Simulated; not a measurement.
# Cl on Al(110): change of the work function, part 4 of 6

How does Cl on the top site change the work function of Al(110) as the layer fills?

unnamed code; plane-wave DFT, PBE, unnamed-code PAW (the session's first sound run).

So far, work function, upper face (eV): step 2 (the clean slab) 3.99; step 3 (46 atoms, coverage 0.111 ML, cell 3x3) 4.51; step 4 (21 atoms, coverage 0.25 ML, cell 2x2) 4.98.

## 5. Adsorbate added, k-mesh 4×5×1, coverage 0.5 ML

System of this step: Cl/Al(110). The cell holds 22 atoms: 20 Al and 2 Cl. Its edges and angles: a = 8.100 Å, b = 5.728 Å, c = 25.976 Å, α = 90.0°, β = 90.0°, γ = 90.0°. Vacuum lies along c.

Another coverage, to see how the dipoles act on each other as their distance changes.

input.yaml reads:

```yaml
crystal:
  lattice:
    - [8.1, 0.0, 0.0]
    - [0.0, 5.7275649276, 0.0]
    - [0.0, 0.0, 25.9760817459]
  atoms:
    - { symbol: Al, position: [0.0, 0.0, 0.3464725777] }
    - { symbol: Al, position: [0.25, 0.25, 0.4015960272] }
    - { symbol: Al, position: [0.0, 0.0, 0.4555927252] }
    - { symbol: Al, position: [0.25, 0.25, 0.5124152194] }
    - { symbol: Al, position: [0.0, 0.0, 0.5633868067] }
    - { symbol: Al, position: [0.0, 0.5, 0.3464725777] }
    - { symbol: Al, position: [0.25, 0.75, 0.4015960272] }
    - { symbol: Al, position: [0.0, 0.5, 0.4555927252] }
    - { symbol: Al, position: [0.25, 0.75, 0.5124152194] }
    - { symbol: Al, position: [0.0, 0.5, 0.5633868067] }
    - { symbol: Al, position: [0.5, 0.0, 0.3464725777] }
    - { symbol: Al, position: [0.75, 0.25, 0.4015960272] }
    - { symbol: Al, position: [0.5, 0.0, 0.4555927252] }
    - { symbol: Al, position: [0.75, 0.25, 0.5124152194] }
    - { symbol: Al, position: [0.5, 0.0, 0.5633868067] }
    - { symbol: Al, position: [0.5, 0.5, 0.3464725777] }
    - { symbol: Al, position: [0.75, 0.75, 0.4015960272] }
    - { symbol: Al, position: [0.5, 0.5, 0.4555927252] }
    - { symbol: Al, position: [0.75, 0.75, 0.5124152194] }
    - { symbol: Al, position: [0.5, 0.5, 0.5633868067] }
    - { symbol: Cl, position: [0.0, 0.0, 0.6535274223] }
    - { symbol: Cl, position: [0.5, 0.5, 0.6535274223] }
kpoints:
  mp_grid: { grid: [4, 5, 1] }
hamiltonian:
  xc: pbe
scf:
  occupations: { method: fermi_dirac, width: 0.1 }
  convergence: { dr2_threshold: 1.0e-08 }
efield:
  axis: 3
  dipole_correction: true
  ramp_position: 0.97
  ramp_width: 0.06
relax:
  f_tol: 0.02
  max_steps: 60
  constraints: [{ sites: [0, 1, 5, 6, 10, 11, 15, 16] }]
output:
  bader: true
  dos: { projected: true, e_range: [-8, 4] }
  write_potential: true
  write_density: true
  volumetric_format: npy
```

Started as:

```sh
$ dft run input.yaml --threads 4 --pin off --max-ram 6144MiB --backend cpu --events-out ev --progress --plain --runs-dir out
```

Numbers of over 12 decimals in the logs are rounded to 6 here.

What it wrote:

```text
[...]
Crystal: 22 atoms, lattice volume = 1205.116 Å³
Basis set: ecut = 420 eV, 23627 PW (Γ), exchange–correlation on 120×80×360 points (8 copies of the dense FFT grid, shifted against one another)
Bands: 59, of which v1, the nominal top of the filled ones, is band 37 counted from 1 (36 counted from 0)
Symmetry: 8 space group operations
[...]
2     Al     -0.0630     0.0000
     3     Al      0.0422     0.0001
     4     Al      0.8258     0.0002
     5     Al      0.0799     0.0001
     6     Al     -0.0189     0.0000
     7     Al     -0.1373     0.0006
[...]
18     Al      0.0422     0.0001
    19     Al      0.8258     0.0002
    20     Cl     -0.7949     0.0004
    21     Cl     -0.7949     0.0004
  estimated error of the sums over rays = 4.3e-4 e
[key lines of the parts left out:]
SCF converged after 6 iterations
Free energy (F): -12907.878747 eV
Fermi energy:    -0.910686 eV
Dipole field:    D = -0.063610 V/Å  (p = -0.423633 e·Å, saw-weighted, corrected)
Work function:   Φ+ = 5.6349 eV   Φ− = 3.9826 eV
```

Run time: 1.7 min. Hardware: 4 threads of Intel Xeon Platinum 8488C (Sapphire Rapids), shared host; peak memory 2.1 GiB; 6.6 min of CPU time.

The steps of the relaxation:

```csv
step,energy less that of the first step (eV),largest force component (eV/Å)
1,0.0000,1.7970
2,-0.3470,0.7142
3,-0.3905,0.3147
4,-0.4016,0.0281
5,-0.4017,0.0035
```

The run keeps the 8 symmetry operations that it works with, so distortions that break them were not tested.

The atoms that moved most (Å):

```csv
atom,dx,dy,dz,length
Al5,0.000,0.000,0.161,0.161
Al20,0.000,0.000,0.161,0.161
Al15,0.000,0.000,-0.065,0.065
Al10,0.000,0.000,-0.065,0.065
Al9,0.000,0.000,0.036,0.036
Al14,0.000,0.000,0.036,0.036
Al19,0.000,0.000,0.036,0.036
Al4,0.000,0.000,0.036,0.036
```

The relaxed structure:

```
Al Cl
1.0
     8.10000    0.00000    0.00000
     0.00000    5.72756    0.00000
     0.00000    0.00000   25.97608
Al Cl
20 2
Direct
  0.00000 0.00000 0.34647
  0.25000 0.25000 0.40160
  0.00000 0.00000 0.45621
  0.25000 0.25000 0.51379
  0.00000 0.00000 0.56957
  0.00000 0.50000 0.34647
  0.25000 0.75000 0.40160
  0.00000 0.50000 0.45504
  0.25000 0.75000 0.51379
  0.00000 0.50000 0.56087
  0.50000 0.00000 0.34647
  0.75000 0.25000 0.40160
  0.50000 0.00000 0.45504
  0.75000 0.25000 0.51379
  0.50000 0.00000 0.56087
  0.50000 0.50000 0.34647
  0.75000 0.75000 0.40160
  0.50000 0.50000 0.45621
  0.75000 0.75000 0.51379
  0.50000 0.50000 0.56957
  0.00000 0.00000 0.65216
  0.50000 0.50000 0.65216
```

The density of states has structure finer than the step of the table below, so its rows give means over 0.25 eV, whole bins alone (the curve runs from -8 to 1.98 eV). Peaks (eV: height): -3.700: 17.1, -3.280: 19.9, -3.100: 28.4, -2.860: 33.7, -1.920: 18.0, -1.020: 18.1, 0.840: 17.2.

The density of states by energy, zero at the Fermi level; means over each step:

energy (eV), density of states (states/eV a cell) and a bar from the least value:
```
    -7.75        5.1 ####
    -7.50        3.9 #
    -7.25        4.0 #
    -7.00        3.6 
    -6.75        3.8 #
    -6.50        5.0 ###
    -6.25        6.9 ########
    -6.00        6.0 ######
    -5.75        5.2 ####
    -5.50        9.3 #############
    -5.25        7.6 #########
    -5.00        6.2 ######
    -4.75        6.7 #######
    -4.50        9.2 #############
    -4.25        6.6 #######
    -4.00        8.6 ############
    -3.75       11.0 #################
    -3.50       10.5 ################
    -3.25       13.6 ########################
    -3.00       15.2 ###########################
    -2.75       10.0 ###############
    -2.50       10.5 ################
    -2.25        9.7 ##############
    -2.00       10.9 #################
    -1.75        9.9 ###############
    -1.50        7.4 #########
    -1.25        7.7 ##########
    -1.00       11.4 ##################
    -0.75        6.6 #######
    -0.50        8.1 ###########
    -0.25        5.7 #####
     0.00        7.4 #########
     0.25        9.4 ##############
     0.50        9.8 ###############
     0.75       16.3 ##############################
     1.00        9.5 ##############
     1.25        7.7 ##########
     1.50       12.7 #####################
     1.75        8.5 ############
```

The relaxation took 5 steps and lowered the energy by 0.40 eV; the largest force on the free atoms ends at 0.0035 eV/Å.

The covered face has 5.63 eV, +1.64 eV against the clean one; the bare back face has moved by -0.01 eV, a measure of how thin the slab is.

## 6. The covered slab, k-mesh 8×10×1, coverage 1 ML

System of this step: Cl/Al(110). The cell holds 6 atoms: 5 Al and 1 Cl. Cell: a = 4.050 Å, b = 2.864 Å, c = 25.976 Å, α = 90.0°, β = 90.0°, γ = 90.0°. Vacuum lies along c.

Another coverage, to see how the dipoles act on each other as their distance changes.

input.yaml, the sections that differ from step 5:

```yaml
crystal:
  lattice:
    - [4.05, 0.0, 0.0]
    - [0.0, 2.8637824638, 0.0]
    - [0.0, 0.0, 25.9760817459]
  atoms:
    - { symbol: Al, position: [0.0, 0.0, 0.3464725777] }
    - { symbol: Al, position: [0.5, 0.5, 0.4015960272] }
    - { symbol: Al, position: [0.0, 0.0, 0.4555927252] }
    - { symbol: Al, position: [0.5, 0.5, 0.5124152194] }
    - { symbol: Al, position: [0.0, 0.0, 0.5633868067] }
    - { symbol: Cl, position: [0.0, 0.0, 0.6535274223] }
kpoints:
  mp_grid: { grid: [8, 10, 1] }
relax:
  f_tol: 0.02
  max_steps: 60
  constraints: [{ sites: [0, 1] }]
output:
  bader: true
  write_potential: true
  write_density: true
  volumetric_format: npy
# hamiltonian, scf, efield: as in step 5
```

What it wrote:

```text
[...]
Crystal: 6 atoms, lattice volume = 301.279 Å³
Basis set: ecut = 420 eV, 5891 PW (Γ), exchange–correlation on 60×40×360 points (8 copies of the dense FFT grid, shifted against one another)
Bands: 17, of which v1, the nominal top of the filled ones, is band 11 counted from 1 (10 counted from 0)
Symmetry: 4 space group operations
[...]
- { symbol: Al, position: [0.0, 0.0, 0.566722] }
    - { symbol: Cl, position: [0.0, 0.0, 0.648381] }
--- Bader charges: 6 sites ---
  site symbol  charge [e]  shift [e]
     0     Al      0.0375     0.0000
     1     Al      0.0130     0.0000
     2     Al     -0.0780     0.0000
     3     Al      0.0003     0.0000
     4     Al      0.7310     0.0004
     5     Cl     -0.7038     0.0004
  estimated error of the sums over rays = 3.5e-4 e
[key lines of the parts left out:]
SCF converged after 6 iterations
Free energy (F): -3767.287956 eV
Fermi energy:    -0.747721 eV
Dipole field:    D = -0.077829 V/Å  (p = -0.129583 e·Å, saw-weighted, corrected)
Work function:   Φ+ = 5.9974 eV   Φ− = 3.9757 eV
```

Run time: 23 s. Hardware: 4 threads; peak memory 0.62 GiB.

The steps of the relaxation:

```csv
step,energy less that of the first step (eV),largest force component (eV/Å)
1,0.0000,1.5839
2,-0.1539,0.8266
3,-0.1812,0.6505
4,-0.1968,0.0850
5,-0.1976,0.0021
```

The run keeps the 4 symmetry operations that it works with, so distortions that break them were not tested.

The atoms that moved most (Å):

```csv
atom,dx,dy,dz,length
Cl6,0.000,0.000,-0.134,0.134
Al5,0.000,0.000,0.087,0.087
Al4,0.000,0.000,0.041,0.041
```

The relaxed structure:

```xyz
6
Lattice="4.0500 0.0000 0.0000 0.0000 2.8638 0.0000 0.0000 0.0000 25.9761" Properties=species:S:1:pos:R:3
Al    0.0000    0.0000    9.0000
Al    2.0250    1.4319   10.4319
Al    0.0000    0.0000   11.8314
Al    2.0250    1.4319   13.3514
Al    0.0000    0.0000   14.7212
Cl    0.0000    0.0000   16.8424
```

The relaxation took 5 steps and lowered the energy by 0.20 eV; the largest force on the free atoms ends at 0.0021 eV/Å.

The covered face has 6.00 eV, +2.00 eV against the clean one; the bare back face has moved by -0.02 eV, a measure of how thin the slab is.

## 7. Work function against coverage

This step: plane-wave DFT, PBE, unnamed-code PAW; work function against coverage (unnamed code).

The runs are now put side by side.

This step gave:

* work function of the clean face: 3.995 eV
* largest change of the work function: 2.002 eV

The work function of the covered face by coverage:

```csv
coverage (adsorbates/nm²),work function of the covered face (eV)
0.00,3.99
0.96,4.51
2.16,4.98
4.31,5.63
8.62,6.00
```

The dipole per adsorbate comes from the change of the cell's dipole. Coverage, by row:

```csv
coverage (1/nm²),coverage (ML),work function (eV),change (eV),"dipole per adsorbate, positive end outwards (debye)",mean height of the added atoms over the highest substrate atom (Å)
0.9579,0.1111,4.508,0.5127,-1.355,2.172
2.155,0.25,4.979,0.9842,-1.206,2.162
4.311,0.5,5.635,1.64,-1.016,2.145
8.622,1,5.997,2.002,-0.622,2.121
```

## 8. The 0.25 ML cell at another level of theory, cutoff 420 eV, functional PBEsol

This step: plane-wave DFT, PBEsol, unnamed-code PAW (unnamed code).

System of this step: Cl/Al(110). The cell holds 21 atoms: 20 Al and 1 Cl. Cell: a = 8.100 Å, b = 5.728 Å, c = 25.976 Å, α = 90.0°, β = 90.0°, γ = 90.0°. Vacuum lies along c.

The geometry is kept and the functional is PBEsol.

input.yaml reads:

```yaml
crystal:
  lattice:
    - [8.1, 0.0, 0.0]
    - [0.0, 5.7275649276, 0.0]
    - [0.0, 0.0, 25.9760817459]
  atoms:
    - { symbol: Al, position: [0.0, 0.0, 0.3464725777] }
    - { symbol: Al, position: [0.25, 0.25, 0.4015960272] }
    - { symbol: Al, position: [0.0, 0.0, 0.4556538308] }
    - { symbol: Al, position: [0.2464220149, 0.2469325717, 0.513276106] }
    - { symbol: Al, position: [0.0, 0.0, 0.5696922593] }
    - { symbol: Al, position: [0.0, 0.5, 0.3464725777] }
    - { symbol: Al, position: [0.25, 0.75, 0.4015960272] }
    - { symbol: Al, position: [0.0, 0.5, 0.4547346485] }
    - { symbol: Al, position: [0.2464220149, 0.7530674283, 0.513276106] }
    - { symbol: Al, position: [0.0, 0.5, 0.5609119484] }
    - { symbol: Al, position: [0.5, 0.0, 0.3464725777] }
    - { symbol: Al, position: [0.75, 0.25, 0.4015960272] }
    - { symbol: Al, position: [0.5, 0.0, 0.456350986] }
    - { symbol: Al, position: [0.7535779851, 0.2469325717, 0.513276106] }
    - { symbol: Al, position: [0.5, 0.0, 0.5637171647] }
    - { symbol: Al, position: [0.5, 0.5, 0.3464725777] }
    - { symbol: Al, position: [0.75, 0.75, 0.4015960272] }
    - { symbol: Al, position: [0.5, 0.5, 0.4561326645] }
    - { symbol: Al, position: [0.7535779851, 0.7530674283, 0.513276106] }
    - { symbol: Al, position: [0.5, 0.5, 0.5634888586] }
    - { symbol: Cl, position: [0.0, 0.0, 0.6529210168] }
kpoints:
  mp_grid: { grid: [4, 5, 1] }
hamiltonian:
  xc: pbesol
scf:
  occupations: { method: fermi_dirac, width: 0.1 }
  convergence: { dr2_threshold: 1.0e-08 }
efield:
  axis: 3
  dipole_correction: true
  ramp_position: 0.97
  ramp_width: 0.06
output:
  write_potential: true
  write_density: true
  volumetric_format: npy
```

What it wrote:

```text
[...]
Crystal: 21 atoms, lattice volume = 1205.116 Å³
Basis set: ecut = 420 eV, 23627 PW (Γ)
Bands: 55, of which v1, the nominal top of the filled ones, is band 34 counted from 1 (33 counted from 0)
Symmetry: 4 space group operations
[...]
k-points: 9 of 20
[...]
SCF iter   1: F=—  HF=-11547.499442 eV  |F-HF|=—  |Δ(HF+E_count)|=         —  Δρ=1.34e-3  dr2=1.03e-1  ethr=1.77e-3  p=-0.240 e·Å  D=-3.60e-2 V/Å  ΔV_dip=0.94 eV  dr2_dipole=1.25e-2  V_vac-E_F(+/−)=4.90/3.97 eV  ⟨swp⟩=10.2  Hψ=3112  notcnv=0  defer=2
[...]
SCF iter   8: F=-11547.490495 eV  HF=-11547.490495 eV  |F-HF|=4.50e-9  |Δ(HF+E_count)|=   5.52e-8  Δρ=2.98e-7  dr2=2.09e-9  ethr=1.49e-11  p=-0.245 e·Å  D=-3.68e-2 V/Å  ΔV_dip=0.96 eV  dr2_dipole=7.83e-11  V_vac-E_F(+/−)=5.00/4.04 eV  ⟨swp⟩=28.9  Hψ=2180  notcnv=0
SCF 1 converged in 8 iterations: F = -11547.490495 eV  dr2 = 2.09e-9
[...]
SCF converged after 8 iterations
Free energy (F): -11547.490495 eV
[...]
Internal energy: -11547.182551 eV  (E = F + TS)
E sigma→0 (E₀):  -11547.336523 eV
Entropy (-TS):   -0.307944 eV (-14.664 meV/atom)
Fermi energy:    -0.874340 eV
Dipole field:    D = -0.036805 V/Å  (p = -0.245116 e·Å, saw-weighted, corrected)
Work function:   Φ+ = 4.9977 eV   Φ− = 4.0417 eV
[...]
--- Band table (eV; the first three rows and the last of 9) ---
  k-point 0: bands = [... 30 lower, -1.9348, -1.7269, -1.5570, -1.3181, -0.8505, -0.4690, -0.2013, -0.1968, ... 17 higher]
  k-point 1: bands = [... 30 lower, -1.5907, -1.5538, -1.3449, -1.1088, -0.8919, -0.7763, -0.6893, -0.6737, ... 17 higher]
  k-point 2: bands = [... 30 lower, -1.0973, -1.0739, -0.9189, -0.7435, -0.6346, -0.3028, -0.2527, -0.2097, ... 17 higher]
  k-point 8: bands = [... 30 lower, -1.7085, -1.4367, -0.8300, -0.7303, -0.5819, -0.4632, -0.2068, -0.0992, ... 17 higher]
```

Elapsed: 15 s, on 4 threads; peak memory 1.9 GiB; 56 s of CPU time.

Reading the cycles: dr2 is the Hartree energy of the density residual (eV), the measure of convergence; HF is the Harris–Foulkes estimate of the energy, which meets the free energy F at convergence.

Numbers from this step:

```
energy at zero smearing        : -11547.3365 eV
work function, upper face      : 4.998 eV
work function, lower face      : 4.042 eV
dipole along the normal        : -0.2451 e·Å
step between the vacuum levels : 0.9560 eV
```

The work function comes to 5.00 eV, +0.02 eV from the first level.

## 9. The 0.25 ML cell at another level of theory, cutoff 930 eV, functional PBE

This step: plane-wave DFT, PBE, JTH PAW (unnamed code).

The geometry is kept and the functional is PBE; other changes against the main runs: JTH PAW files and cutoff 420 → 930.

input.yaml: that of step 8 with these lines changed.

```diff
@@ -30,3 +30,4 @@
 hamiltonian:
-  xc: pbesol
+  xc: pbe
+  pseudopotentials: { kind: paw, source: jth }
 scf:
```

What it wrote:

```text
Warning: <dir> the checks of this Al dataset prove no rule for summing its radial tables, as where they were carried onto another mesh than they were made on, and Gregory's rule is taken, under which a leading mesh point left out moves its sums only by what lay on the interval it spanned. That does not make them correct, and they differ from Quantum ESPRESSO's on this file; a re-export a fraction of a mesh step off can move them. hamiltonian.pseudopotentials.radial_quadrature: simpson_from_first_knot sums it by `pw.x`'s rule; on a PAW file no value gives `pw.x`'s numbers. What more to know: hamiltonian.pseudopotentials.radial_quadrature, in the input reference
Warning: <dir> the checks of this Cl dataset prove no rule for summing its radial tables, as where they were carried onto another mesh than they were made on, and Gregory's rule is taken, under which a leading mesh point left out moves its sums only by what lay on the interval it spanned. That does not make them correct, and they differ from Quantum ESPRESSO's on this file; a re-export a fraction of a mesh step off can move them. hamiltonian.pseudopotentials.radial_quadrature: simpson_from_first_knot sums it by `pw.x`'s rule; on a PAW file no value gives `pw.x`'s numbers. What more to know: hamiltonian.pseudopotentials.radial_quadrature, in the input reference
Warning: basis.ecutrho_ratio 4 (ecutrho = 3720 eV, dense FFT grid 81×60×270): the grid does not resolve the core-correction charge of Cl (measure 0.15 e/Å^2.5); warned from 0.08. The energy and each atom's force then go with where the atoms sit on the grid: [figures from the program's tests cut] If this deck is also warned that a cutoff or its ratio is below what is recommended, mend that before anything below. First try basis.xc_grid, which is 1 on this run (the dense grid itself), where it is not refused (2, then 3). Above 1 the core-correction charge is laid on the exchange–correlation grid, and this warning is never given, whether or not the level is enough: [rest of the remark cut]
[...]
Crystal: 21 atoms, lattice volume = 1205.116 Å³
Basis set: ecut = 930 eV, 77605 PW (Γ)
Bands: 55, of which v1, the nominal top of the filled ones, is band 34 counted from 1 (33 counted from 0)
Symmetry: 4 space group operations
[...]
k-points: 9 of 20
[...]
SCF iter   1: F=—  HF=-11828.223141 eV  |F-HF|=—  |Δ(HF+E_count)|=         —  Δρ=1.65e-2  dr2=2.24e1  ethr=3.10e-3  p=-0.000 e·Å  D=-1.72e-8 V/Å  ΔV_dip=0.00 eV  dr2_dipole=5.80e-1  V_vac-E_F(+/−)=6.30/6.30 eV  ⟨swp⟩=11.8  Hψ=4432  notcnv=0  defer=4
[...]
SCF iter   9: F=-11824.999078 eV  HF=-11824.999078 eV  |F-HF|=1.33e-9  |Δ(HF+E_count)|=   1.96e-8  Δρ=5.80e-7  dr2=5.71e-9  ethr=1.49e-11  p=-0.253 e·Å  D=-3.80e-2 V/Å  ΔV_dip=0.99 eV  dr2_dipole=8.95e-11  V_vac-E_F(+/−)=4.99/4.00 eV  ⟨swp⟩=27.3  Hψ=3366  notcnv=0
SCF 1 converged in 9 iterations: F = -11824.999078 eV  dr2 = 5.71e-9
[...]
SCF converged after 9 iterations
Free energy (F): -11824.999078 eV
[...]
Internal energy: -11824.693894 eV  (E = F + TS)
E sigma→0 (E₀):  -11824.846486 eV
Entropy (-TS):   -0.305184 eV (-14.533 meV/atom)
Fermi energy:    -0.838560 eV
Dipole field:    D = -0.038033 V/Å  (p = -0.253298 e·Å, saw-weighted, corrected)
Work function:   Φ+ = 4.9883 eV   Φ− = 4.0003 eV
[...]
--- Band table (eV; the first three rows and the last of 9) ---
  k-point 0: bands = [... 30 lower, -1.8914, -1.6991, -1.5311, -1.2817, -0.7910, -0.4514, -0.1604, -0.1582, ... 17 higher]
  k-point 1: bands = [... 30 lower, -1.5544, -1.5208, -1.3114, -1.0742, -0.8563, -0.7421, -0.6400, -0.6291, ... 17 higher]
  k-point 2: bands = [... 30 lower, -1.0589, -1.0438, -0.8804, -0.7027, -0.5959, -0.2591, -0.2196, -0.1488, ... 17 higher]
  k-point 8: bands = [... 30 lower, -1.6834, -1.4057, -0.8012, -0.6978, -0.5452, -0.4250, -0.1601, -0.0547, ... 17 higher]
```

Wall time 56 s (4 threads); peak memory 4.1 GiB.

Numbers from this step:

| Item | Value |
| --- | --- |
| energy at zero smearing | -11824.8465 eV |
| work function, upper face | 4.988 eV |
| work function, lower face | 4.000 eV |
| dipole along the normal | -0.2533 e·Å |
| step between the vacuum levels | 0.9880 eV |

The work function comes to 4.99 eV, +0.01 eV from the first level.

## 10. The 0.25 ML cell at another level of theory, cutoff 420 eV, functional LDA

This step: plane-wave DFT, LDA, unnamed-code PAW (unnamed code).

The geometry is kept and the functional is LDA.

input.yaml: that of step 9 with these lines changed.

```diff
@@ -30,4 +30,3 @@
 hamiltonian:
-  xc: pbe
-  pseudopotentials: { kind: paw, source: jth }
+  xc: lda
 scf:
```

What it wrote:

```text
[...]
Crystal: 21 atoms, lattice volume = 1205.116 Å³
Basis set: ecut = 420 eV, 23627 PW (Γ)
Bands: 55, of which v1, the nominal top of the filled ones, is band 34 counted from 1 (33 counted from 0)
Symmetry: 4 space group operations
[...]
k-points: 9 of 20
[...]
k-point 1: bands = [... 30 lower, -1.6976, -1.6643, -1.4826, -1.2427, -1.0421, -0.9177, -0.8085, -0.7901, ... 17 higher]
  k-point 2: bands = [... 30 lower, -1.2297, -1.1909, -1.0474, -0.8694, -0.7671, -0.4738, -0.3728, -0.3288, ... 17 higher]
  k-point 8: bands = [... 30 lower, -1.8266, -1.5592, -0.9526, -0.8598, -0.7307, -0.6041, -0.3284, -0.2215, ... 17 higher]
[key lines of the parts left out:]
SCF converged after 8 iterations
Free energy (F): -11297.053700 eV
Fermi energy:    -1.006413 eV
Dipole field:    D = -0.037912 V/Å  (p = -0.252489 e·Å, saw-weighted, corrected)
Work function:   Φ+ = 5.1397 eV   Φ− = 4.1549 eV
```

Wall time 14 s (4 threads); peak memory 1.9 GiB.

The work function comes to 5.14 eV, +0.16 eV from the first level.

[end of part 4 of 6]

[Logs are printed without paths, hosts, clocks, repeated set-up lines and the standing remarks that a program may print on its own settings, such as how far it seeks lower states.]

[Hosts, paths, dates, database ids (printed as entryN), source tags and the programs' standing remarks are cut or masked in the printed files.]

[Maps of the electrostatic potential energy from the unnamed code leave out the sawtooth potential of an applied field or a dipole correction, so their vacuum need not be flat; planar profiles and work functions include it.]

[The density of states shown here was stored with 400 of the rows of the run's finer table, so its peaks can read low, often by over a quarter, or be missed, and its means over a window can be off by a tenth or more.]
